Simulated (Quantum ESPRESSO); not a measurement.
# TiCo: a ladder in the functional

Aim: see how far moments and order energies of TiCo move with the functional, and what each rung costs.

Calculated with Quantum ESPRESSO 7.5; LDA; plane waves with GBRV 1.5 LDA potentials, no spin-orbit coupling (settings of the first rung).

## (1) The structure

It takes space group Pm-3m (No. 221, cubic). The conventional cell has a = 2.986 Å, b = 2.986 Å, c = 2.986 Å, α = 90.00°, β = 90.00°, γ = 90.00°. Nearest to Ti lie 8 Co at 2.59 Å. Nearest to Co lie 8 Ti at 2.59 Å. Farther neighbours are not listed.

Coordinates:

```cif
data_structure
_symmetry_space_group_name_H-M 'Pm-3m'
_symmetry_Int_Tables_number 221
_cell_length_a 2.9861
_cell_length_b 2.9861
_cell_length_c 2.9861
_cell_angle_alpha 90.000
_cell_angle_beta 90.000
_cell_angle_gamma 90.000
_cell_volume 26.63
loop_
_atom_site_label
_atom_site_type_symbol
_atom_site_symmetry_multiplicity
_atom_site_Wyckoff_symbol
_atom_site_fract_x
_atom_site_fract_y
_atom_site_fract_z
_atom_site_occupancy
Ti1 Ti 1 a 0.00000 0.00000 0.00000 1
Co1 Co 1 b 0.50000 0.50000 0.50000 1
```

The cell comes from Materials Project 2023-11-01, a database of computed structures, and need not be the stable phase.

## (2) Rung 1, start ferro +

pw.in

```
&CONTROL
  calculation = 'scf'
  prefix = 'pwscf'
  outdir = './tmp'
  pseudo_dir = './pseudo'
  disk_io = 'nowf'
/
&SYSTEM
  ibrav = 0
  celldm(1) = 8
  nat = 2
  ntyp = 2
  ecutwfc = 40
  ecutrho = 280
  nbnd = 22
  occupations = 'smearing'
  smearing = 'fd'
  degauss = 0.00734986
  nspin = 2
  starting_magnetization(1) = 0
  starting_magnetization(2) = 0.1176
/
&ELECTRONS
  conv_thr = 4d-09
  electron_maxstep = 150
  mixing_beta = 0.3
/
ATOMIC_SPECIES
Ti     47.8670 ti_lda_v1.4.uspp.F.UPF
Co     58.9332 co_lda_v1.2.uspp.F.UPF
CELL_PARAMETERS alat
   0.7053664936044    0.0000000000000    0.0000000000000
   0.0000000000000    0.7053664936044    0.0000000000000
   0.0000000000000    0.0000000000000    0.7053664936044
ATOMIC_POSITIONS crystal
Ti      0.0000000000    0.0000000000    0.0000000000
Co      0.5000000000    0.5000000000    0.5000000000
K_POINTS automatic
10 10 10 0 0 0
```

The run is started by

```console
OMP_NUM_THREADS=1 mpirun -n 2 pw.x -nk 2 -in pw.in > pw.out
```

What it wrote:

```text
Program PWSCF v.7.5 starts

     Message from routine setup:
     using ibrav=0 with symmetry is DISCOURAGED, use correct ibrav instead

     K-points division:     npool     =       2
     Subspace diagonalization in iterative solution of the eigenvalue problem:

     bravais-lattice index     =            0
     lattice parameter (alat)  =       8.0000  a.u.
     unit-cell volume          =     179.6861 (a.u.)^3
     number of atoms/cell      =            2
     number of atomic types    =            2
     number of electrons       =        29.00
     number of Kohn-Sham states=           22
     kinetic-energy cutoff     =      40.0000  Ry
     charge density cutoff     =     280.0000  Ry
     scf convergence threshold =      4.0E-09
     mixing beta               =       0.3000
     number of iterations used =            8  plain     mixing
     Exchange-correlation= SLA  PZ   NOGX NOGC
                           (   1   1   0   0   0   0   0)

     celldm(1)=   8.000000  celldm(2)=   0.000000  celldm(3)=   0.000000
     celldm(4)=   0.000000  celldm(5)=   0.000000  celldm(6)=   0.000000

     crystal axes: (cart. coord. in units of alat)
               a(1) = (   0.705366   0.000000   0.000000 )
               a(2) = (   0.000000   0.705366   0.000000 )
               a(3) = (   0.000000   0.000000   0.705366 )

     reciprocal axes: (cart. coord. in units 2 pi/alat)
               b(1) = (  1.417703  0.000000  0.000000 )
               b(2) = (  0.000000  1.417703  0.000000 )
               b(3) = (  0.000000  0.000000  1.417703 )

     PseudoPot. # 1 for Ti read from file:
     ti_lda_v1.4.uspp.F.UPF
     Pseudo is Ultrasoft + core correction, Zval = 12.0

     PseudoPot. # 2 for Co read from file:
     co_lda_v1.2.uspp.F.UPF
     Pseudo is Ultrasoft + core correction, Zval = 17.0

     atomic species   valence    mass     pseudopotential
     Ti               12.00    47.86700     Ti( 1.00)
     Co               17.00    58.93320     Co( 1.00)

     Starting magnetic structure
     atomic species   magnetization
     Ti              0.000
     Co              0.118

     48 Sym. Ops., with inversion, found

   Cartesian axes

     site n.     atom                  positions (alat units)
         1        Ti     tau(   1) = (   0.0000000   0.0000000   0.0000000  )
         2        Co     tau(   2) = (   0.3526832   0.3526832   0.3526832  )

     number of k points=    56  Fermi-Dirac smearing, width (Ry)=  0.0073
                       cart. coord. in units 2pi/alat
        k(    1) = (   0.0000000   0.0000000   0.0000000), wk =   0.0010000
        k(    2) = (   0.0000000   0.0000000   0.1417703), wk =   0.0060000
        k(    3) = (   0.0000000   0.0000000   0.2835405), wk =   0.0060000
        k(    4) = (   0.0000000   0.0000000   0.4253108), wk =   0.0060000
        k(    5) = (   0.0000000   0.0000000   0.5670811), wk =   0.0060000
        [... 51 further k-points ...]

     Dense  grid:    14147 G-vectors     FFT dimensions: (  32,  32,  32)

     Smooth grid:     6187 G-vectors     FFT dimensions: (  24,  24,  24)

     Check: negative core charge=   -0.000033
     Generating pointlists ...
     new r_m :   0.2520 (alat units)  2.0159 (a.u.) for type    1
     new r_m :   0.2520 (alat units)  2.0159 (a.u.) for type    2

     Initial potential from superposition of free atoms

     starting charge      27.0000, renormalised to      29.0000

     negative rho (up, down):  5.404E-04 5.412E-04
     Starting wfcs are   23 randomized atomic wfcs

     Self-consistent Calculation

     iteration #  1     ecut=    40.00 Ry     beta= 0.30
     Davidson diagonalization with overlap
     ethr =  1.00E-02,  avg # of iterations =  3.2

     negative rho (up, down):  1.669E-04 1.665E-04

     total energy              =    -402.71703712 Ry
     estimated scf accuracy    <      42.43609003 Ry

     total magnetization       =     0.14 Bohr mag/cell
     absolute magnetization    =     0.19 Bohr mag/cell

     iteration #  2     ecut=    40.00 Ry     beta= 0.30
     Davidson diagonalization with overlap
     ethr =  1.00E-02,  avg # of iterations =  3.0

     negative rho (up, down):  2.613E-04 2.609E-04

     total energy              =    -418.44508289 Ry
     estimated scf accuracy    <      26.39075591 Ry

     total magnetization       =     0.16 Bohr mag/cell
     absolute magnetization    =     0.17 Bohr mag/cell

     [... further iterations left out ...]

     iteration # 44     ecut=    40.00 Ry     beta= 0.30
     Davidson diagonalization with overlap
     ethr =  8.45E-11,  avg # of iterations =  3.0

     negative rho (up, down):  3.999E-04 3.997E-04

     total energy              =    -417.64046453 Ry
     estimated scf accuracy    <       0.00000002 Ry

     total magnetization       =     0.00 Bohr mag/cell
     absolute magnetization    =     0.01 Bohr mag/cell

     iteration # 45     ecut=    40.00 Ry     beta= 0.30
     Davidson diagonalization with overlap
     ethr =  5.56E-11,  avg # of iterations =  2.6

     negative rho (up, down):  4.000E-04 3.998E-04

     Magnetic moment per site  (integrated on atomic sphere of radius R)
     atom   1 (R=0.252)  charge= 10.0135  magn= -0.0004
     atom   2 (R=0.252)  charge= 15.8918  magn=  0.0036

     End of self-consistent calculation

     Number of k-points >= 100: set verbosity='high' to print the bands.

     the Fermi energy is    16.1690 ev

!    total energy              =    -417.64046467 Ry
     estimated scf accuracy    <          2.4E-09 Ry
     smearing contrib. (-TS)   =      -0.00658685 Ry
     internal energy E=F+TS    =    -417.63387782 Ry

     The total energy is F=E-TS. E is the sum of the following terms:
     one-electron contribution =    -213.04252338 Ry
     hartree contribution      =     121.17134266 Ry
     xc contribution           =     -50.06564838 Ry
     ewald contribution        =    -275.69704872 Ry

     total magnetization       =     0.00 Bohr mag/cell
     absolute magnetization    =     0.00 Bohr mag/cell

     convergence has been achieved in  45 iterations

=------------------------------------------------------------------------------=
   JOB DONE.
=------------------------------------------------------------------------------=
```

Elapsed: 43 s, on 2 MPI ranks of Arm Neoverse V2, shared host; peak memory 0.18 GiB.

Spin moment in the atom's sphere by atom:

| atom | spin moment in the atom's sphere (μB) |
| --- | --- |
| Ti1 | -0.0004 |
| Co2 | 0.0036 |

Read from the output:

* magnetization: 0 μB
* final state: non-magnetic

## (3) Rung 1, start antiferro q=(1/2,1/2,1/2) +-

The wavevector q is in fractions of the reciprocal vectors of the crystal's primitive cell, as the cells of these inputs are built from it; moments change sign between cells as cos(2π q·R).

pw.in

```
&CONTROL
  calculation = 'scf'
  prefix = 'pwscf'
  outdir = './tmp'
  pseudo_dir = './pseudo'
  disk_io = 'nowf'
/
&SYSTEM
  ibrav = 0
  celldm(1) = 8
  nat = 4
  ntyp = 3
  ecutwfc = 40
  ecutrho = 280
  nbnd = 38
  occupations = 'smearing'
  smearing = 'fd'
  degauss = 0.00734986
  nspin = 2
  starting_magnetization(1) = 0
  starting_magnetization(2) = 0.1176
  starting_magnetization(3) = -0.1176
/
&ELECTRONS
  conv_thr = 8d-09
  electron_maxstep = 150
  mixing_beta = 0.3
/
ATOMIC_SPECIES
Ti     47.8670 ti_lda_v1.4.uspp.F.UPF
Co1    58.9332 co_lda_v1.2.uspp.F.UPF
Co2    58.9332 co_lda_v1.2.uspp.F.UPF
CELL_PARAMETERS alat
   1.4107329872088    0.0000000000000    0.0000000000000
   0.7053664936044    0.7053664936044    0.0000000000000
   0.7053664936044    0.0000000000000    0.7053664936044
ATOMIC_POSITIONS crystal
Ti      0.0000000000    0.0000000000    0.0000000000
Ti      0.5000000000    0.0000000000    0.0000000000
Co1     0.7500000000    0.5000000000    0.5000000000
Co2     0.2500000000    0.5000000000    0.5000000000
K_POINTS automatic
5 10 10 0 0 0
```

What it wrote:

```text
     [... lines left out ...]
Program PWSCF v.7.5 starts
     [... lines left out ...]
     number of atoms/cell      =            4
     [... lines left out ...]
     number of electrons       =        58.00
     number of Kohn-Sham states=           38
     kinetic-energy cutoff     =      40.0000  Ry
     charge density cutoff     =     280.0000  Ry
     scf convergence threshold =      8.0E-09
     [... lines left out ...]
     48 Sym. Ops., with inversion, found (24 have fractional translation)
     [... lines left out ...]
     number of k points=    28  Fermi-Dirac smearing, width (Ry)=  0.0073
     [... lines left out ...]
     iteration # 42     ecut=    40.00 Ry     beta= 0.30
     [... lines left out ...]
     Magnetic moment per site  (integrated on atomic sphere of radius R)
     atom   1 (R=0.252)  charge= 10.0128  magn=  0.0003
     atom   2 (R=0.252)  charge= 10.0128  magn=  0.0003
     atom   3 (R=0.252)  charge= 15.8913  magn= -0.0029
     atom   4 (R=0.252)  charge= 15.8912  magn= -0.0027
     [... lines left out ...]
     the Fermi energy is    16.1690 ev
!    total energy              =    -835.28092663 Ry
     estimated scf accuracy    <          5.9E-09 Ry
     smearing contrib. (-TS)   =      -0.01317366 Ry
     [... lines left out ...]
     total magnetization       =    -0.00 Bohr mag/cell
     absolute magnetization    =     0.01 Bohr mag/cell
     convergence has been achieved in  42 iterations
```

The job ended after 2.7 min (2 MPI ranks; peak memory 0.27 GiB; 5.4 min of CPU time).

Spin moment in the atom's sphere by atom:

| atom | spin moment in the atom's sphere (μB) |
| --- | --- |
| Ti1 | 0.0003 |
| Ti2 | 0.0003 |
| Co3 | -0.0029 |
| Co4 | -0.0027 |

This step gave:

* magnetization: 0 μB
* final state: non-magnetic

## (4) Rung 2, start ferro +

pw.in

```
&CONTROL
  calculation = 'scf'
  prefix = 'pwscf'
  outdir = './tmp'
  pseudo_dir = './pseudo'
  disk_io = 'nowf'
/
&SYSTEM
  ibrav = 0
  celldm(1) = 8
  nat = 2
  ntyp = 2
  ecutwfc = 40
  ecutrho = 280
  nbnd = 22
  occupations = 'smearing'
  smearing = 'fd'
  degauss = 0.00734986
  nspin = 2
  starting_magnetization(1) = 0
  starting_magnetization(2) = 0.1176
/
&ELECTRONS
  conv_thr = 4d-09
  electron_maxstep = 150
  mixing_beta = 0.3
/
ATOMIC_SPECIES
Ti     47.8670 ti_pbesol_v1.4.uspp.F.UPF
Co     58.9332 co_pbesol_v1.2.uspp.F.UPF
CELL_PARAMETERS alat
   0.7053664936044    0.0000000000000    0.0000000000000
   0.0000000000000    0.7053664936044    0.0000000000000
   0.0000000000000    0.0000000000000    0.7053664936044
ATOMIC_POSITIONS crystal
Ti      0.0000000000    0.0000000000    0.0000000000
Co      0.5000000000    0.5000000000    0.5000000000
K_POINTS automatic
10 10 10 0 0 0
```

What it wrote:

```text
     [... lines left out ...]
Program PWSCF v.7.5 starts
     [... lines left out ...]
     number of atoms/cell      =            2
     [... lines left out ...]
     number of electrons       =        29.00
     number of Kohn-Sham states=           22
     kinetic-energy cutoff     =      40.0000  Ry
     charge density cutoff     =     280.0000  Ry
     scf convergence threshold =      4.0E-09
     [... lines left out ...]
     48 Sym. Ops., with inversion, found
     [... lines left out ...]
     number of k points=    56  Fermi-Dirac smearing, width (Ry)=  0.0073
     [... lines left out ...]
     iteration # 51     ecut=    40.00 Ry     beta= 0.30
     [... lines left out ...]
     Magnetic moment per site  (integrated on atomic sphere of radius R)
     atom   1 (R=0.252)  charge=  9.9993  magn=  0.0001
     atom   2 (R=0.252)  charge= 15.8757  magn=  0.0006
     [... lines left out ...]
     the Fermi energy is    16.3879 ev
!    total energy              =    -417.47441781 Ry
     estimated scf accuracy    <          1.2E-09 Ry
     smearing contrib. (-TS)   =      -0.00660998 Ry
     [... lines left out ...]
     total magnetization       =     0.00 Bohr mag/cell
     absolute magnetization    =     0.00 Bohr mag/cell
     convergence has been achieved in  51 iterations
```

The job ended after 50 s (2 MPI ranks; peak memory 0.18 GiB).

Numbers from this step:

```yaml
magnetization: 0 μB
final_state: non-magnetic
largest_moment: 0 μB
```

## (5) Rung 2, start antiferro q=(1/2,1/2,1/2) +-

pw.in

```
&CONTROL
  calculation = 'scf'
  prefix = 'pwscf'
  outdir = './tmp'
  pseudo_dir = './pseudo'
  disk_io = 'nowf'
/
&SYSTEM
  ibrav = 0
  celldm(1) = 8
  nat = 4
  ntyp = 3
  ecutwfc = 40
  ecutrho = 280
  nbnd = 38
  occupations = 'smearing'
  smearing = 'fd'
  degauss = 0.00734986
  nspin = 2
  starting_magnetization(1) = 0
  starting_magnetization(2) = 0.1176
  starting_magnetization(3) = -0.1176
/
&ELECTRONS
  conv_thr = 8d-09
  electron_maxstep = 150
  mixing_beta = 0.3
/
ATOMIC_SPECIES
Ti     47.8670 ti_pbesol_v1.4.uspp.F.UPF
Co1    58.9332 co_pbesol_v1.2.uspp.F.UPF
Co2    58.9332 co_pbesol_v1.2.uspp.F.UPF
CELL_PARAMETERS alat
   1.4107329872088    0.0000000000000    0.0000000000000
   0.7053664936044    0.7053664936044    0.0000000000000
   0.7053664936044    0.0000000000000    0.7053664936044
ATOMIC_POSITIONS crystal
Ti      0.0000000000    0.0000000000    0.0000000000
Ti      0.5000000000    0.0000000000    0.0000000000
Co1     0.7500000000    0.5000000000    0.5000000000
Co2     0.2500000000    0.5000000000    0.5000000000
K_POINTS automatic
5 10 10 0 0 0
```

What it wrote:

```text
     [... lines left out ...]
Program PWSCF v.7.5 starts
     [... lines left out ...]
     number of atoms/cell      =            4
     [... lines left out ...]
     number of electrons       =        58.00
     number of Kohn-Sham states=           38
     kinetic-energy cutoff     =      40.0000  Ry
     charge density cutoff     =     280.0000  Ry
     scf convergence threshold =      8.0E-09
     [... lines left out ...]
     48 Sym. Ops., with inversion, found (24 have fractional translation)
     [... lines left out ...]
     number of k points=    28  Fermi-Dirac smearing, width (Ry)=  0.0073
     [... lines left out ...]
     iteration # 35     ecut=    40.00 Ry     beta= 0.30
     [... lines left out ...]
     Magnetic moment per site  (integrated on atomic sphere of radius R)
     atom   1 (R=0.252)  charge=  9.9994  magn= -0.0000
     atom   2 (R=0.252)  charge=  9.9994  magn= -0.0000
     atom   3 (R=0.252)  charge= 15.8741  magn=  0.2700
     atom   4 (R=0.252)  charge= 15.8741  magn= -0.2692
     [... lines left out ...]
     the Fermi energy is    16.3834 ev
!    total energy              =    -834.94886118 Ry
     estimated scf accuracy    <          1.2E-09 Ry
     smearing contrib. (-TS)   =      -0.01287188 Ry
     [... lines left out ...]
     total magnetization       =     0.00 Bohr mag/cell
     absolute magnetization    =     0.58 Bohr mag/cell
     convergence has been achieved in  35 iterations
```

Wall time 2.2 min (2 MPI ranks); peak memory 0.28 GiB.

Numbers from this step:

```
magnetization  : 0 μB
final state    : antiferromagnetic
largest moment : 0.2700 μB
```

## (6) Rung 3, start ferro +

pw.in

```
&CONTROL
  calculation = 'scf'
  prefix = 'pwscf'
  outdir = './tmp'
  pseudo_dir = './pseudo'
  disk_io = 'nowf'
/
&SYSTEM
  ibrav = 0
  celldm(1) = 8
  nat = 2
  ntyp = 2
  ecutwfc = 40
  ecutrho = 280
  nbnd = 22
  occupations = 'smearing'
  smearing = 'fd'
  degauss = 0.00734986
  nspin = 2
  starting_magnetization(1) = 0
  starting_magnetization(2) = 0.1176
/
&ELECTRONS
  conv_thr = 4d-09
  electron_maxstep = 150
  mixing_beta = 0.3
/
ATOMIC_SPECIES
Ti     47.8670 ti_pbe_v1.4.uspp.F.UPF
Co     58.9332 co_pbe_v1.2.uspp.F.UPF
CELL_PARAMETERS alat
   0.7053664936044    0.0000000000000    0.0000000000000
   0.0000000000000    0.7053664936044    0.0000000000000
   0.0000000000000    0.0000000000000    0.7053664936044
ATOMIC_POSITIONS crystal
Ti      0.0000000000    0.0000000000    0.0000000000
Co      0.5000000000    0.5000000000    0.5000000000
K_POINTS automatic
10 10 10 0 0 0
```

What it wrote:

```text
     [... lines left out ...]
Program PWSCF v.7.5 starts
     [... lines left out ...]
     number of atoms/cell      =            2
     [... lines left out ...]
     number of electrons       =        29.00
     number of Kohn-Sham states=           22
     kinetic-energy cutoff     =      40.0000  Ry
     charge density cutoff     =     280.0000  Ry
     scf convergence threshold =      4.0E-09
     [... lines left out ...]
     48 Sym. Ops., with inversion, found
     [... lines left out ...]
     number of k points=    56  Fermi-Dirac smearing, width (Ry)=  0.0073
     [... lines left out ...]
     iteration # 41     ecut=    40.00 Ry     beta= 0.30
     [... lines left out ...]
     Magnetic moment per site  (integrated on atomic sphere of radius R)
     atom   1 (R=0.252)  charge= 10.0027  magn= -0.0000
     atom   2 (R=0.252)  charge= 15.8770  magn= -0.0004
     [... lines left out ...]
     the Fermi energy is    16.5493 ev
!    total energy              =    -417.79508887 Ry
     estimated scf accuracy    <          5.9E-10 Ry
     smearing contrib. (-TS)   =      -0.00666456 Ry
     [... lines left out ...]
     total magnetization       =    -0.00 Bohr mag/cell
     absolute magnetization    =     0.00 Bohr mag/cell
     convergence has been achieved in  41 iterations
```

Wall time 39 s (2 MPI ranks); peak memory 0.18 GiB; 78 s of CPU time.

Numbers from this step:

- magnetization: 0 μB
- final state: non-magnetic
- largest moment: 0 μB

(Part 1 of 3 ends here.)

[Logs and program files are shortened in this print: banners, set-up blocks, solver, clock and traceback lines can be left out without a mark of their own.]

[Logs are printed without paths, hosts, clocks, repeated set-up lines and the standing remarks that a program may print on its own settings, such as how far it seeks lower states.]

[Hosts, paths, dates, database ids (printed as entryN), source tags and the programs' standing remarks are cut or masked in the printed files.]

[Where a cell is said to come from a database of computed structures, the database is the Materials Project.]
